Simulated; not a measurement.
```
! title: MgS(001) slab, 2 layers: phonons and vibrational spectra
! method: DFT PBE, scalar-relativistic, plane waves, PAW
! program: unnamed code
! settings of one run: cutoff 420 eV, 8×8×1 k-mesh, 4×4×1 q-mesh, fixed occupations
! cost: 2 runs, 4.2 min in all on 8 threads of Arm Neoverse V1, shared host (the runs of this entry)
! notes: Values taken over the cell’s volume include its vacuum. The program’s warnings: phonon interpolation lacks quadrupole term and symmetry narrowed by fft grid. In a sheet or slab the interpolated bending branch near Γ is rough, since the rotational sum rule isn’t imposed. The starting cell was built on a prototype and not taken from a measurement. These are harmonic frequencies at zero temperature: anharmonic shifts, linewidths and thermal expansion are left out.
! space group (within 0.01 Å): P4/nmm
! area per atom: 3.22 Å²
! gap on the k-mesh: 3.37 eV
! highest optical mode at the zone centre (no LO-TO term): 333 cm⁻¹
! lowest optical zone-centre mode: 133 cm⁻¹
! largest Born charge (third of the trace): 1.74 e
! lowest mode on the q mesh (acoustic modes at Γ apart): 65.0 cm⁻¹
! highest frequency on the path or at a solved wavevector: 396 cm⁻¹
! zero-point energy per atom: 41.5 meV
! heat capacity at 300 K: 22.5 J/(mol atoms K)
! vibrational entropy at 300 K: 26.7 J/(mol atoms K)
! imaginary modes on the 4×4×1 q mesh: none
CELL_PARAMETERS angstrom
2.53741 2.53741 0.00000
-2.53741 2.53741 0.00000
0.00000 0.00000 28.99998
ATOMIC_POSITIONS crystal
Mg 0.00000 0.00000 0.23029
Mg 0.50000 0.50000 0.30765
S 0.50000 0.50000 0.21920
S 0.00000 0.00000 0.31873
```

[Logs are printed without paths, hosts, clocks, repeated set-up lines and the standing remarks that a program may print on its own settings, such as how far it seeks lower states.]

[Hosts, paths, dates, database ids (printed as entryN), source tags and the programs' standing remarks are cut or masked in the printed files.]
